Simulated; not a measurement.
```
! title: Pd(111) + 1 layer Os(0001) / 5.0 Å vacuum / Pd(111): current against voltage
! method: plane-wave DFT, PBE, PAW files; density and current solved under bias between two reservoirs (Landauer), atoms on ideal sites; PAW set soft_1 (and 2 further levels or steps)
! program: unnamed code
! settings of one run: cutoff 420 eV, 8×8×1 k-mesh, Fermi-Dirac occupations, smearing width 0.1 eV, lead face Pd(111), overlayer Os(0001), overlayer layers 1, gap 5 A, plane to plane, PAW set soft 1
! cost: 2 runs, 21 min in all on 4 threads of Intel Xeon Platinum 8375C at 2.90GHz (Ice Lake), shared host (the runs of this entry)
! notes: The program’s warnings: xc potential rough in thin density. Spin-orbit coupling is left out, which matters for Os.
! conductance at 0 V: 3.5e13 S/m²
! current density at -1 V: -2.93e13 A/m²
! current density at -0.5 V: -1.72e13 A/m²
! current density at 0.5 V: 2.28e13 A/m²
! current density at 1 V: 5.92e13 A/m²
! voltage drop at 1 V: 0.984 V
CELL_PARAMETERS angstrom
2.75050 0.00000 0.00000
-1.37525 2.38201 0.00000
0.00000 0.00000 66.10551
ATOMIC_POSITIONS crystal
Pd 0.00000 0.00000 0.10589
Pd 0.33333 0.66667 0.13986
Pd 0.66667 0.33333 0.17384
Pd 0.00000 0.00000 0.20781
Pd 0.33333 0.66667 0.24178
Pd 0.66667 0.33333 0.27575
Pd 0.00000 0.00000 0.30973
Pd 0.33333 0.66667 0.34370
Pd 0.66667 0.33333 0.37767
Pd 0.00000 0.00000 0.41164
Pd 0.33333 0.66667 0.44562
Os 0.66667 0.33333 0.47875
Pd 0.33333 0.66667 0.55438
Pd 0.66667 0.33333 0.58836
Pd 0.00000 0.00000 0.62233
Pd 0.33333 0.66667 0.65630
Pd 0.66667 0.33333 0.69027
Pd 0.00000 0.00000 0.72425
Pd 0.33333 0.66667 0.75822
Pd 0.66667 0.33333 0.79219
Pd 0.00000 0.00000 0.82616
Pd 0.33333 0.66667 0.86014
Pd 0.66667 0.33333 0.89411
```

[Logs are printed without paths, hosts, clocks, repeated set-up lines and the standing remarks that a program may print on its own settings, such as how far it seeks lower states.]

[Hosts, paths, dates, database ids (printed as entryN), source tags and the programs' standing remarks are cut or masked in the printed files.]
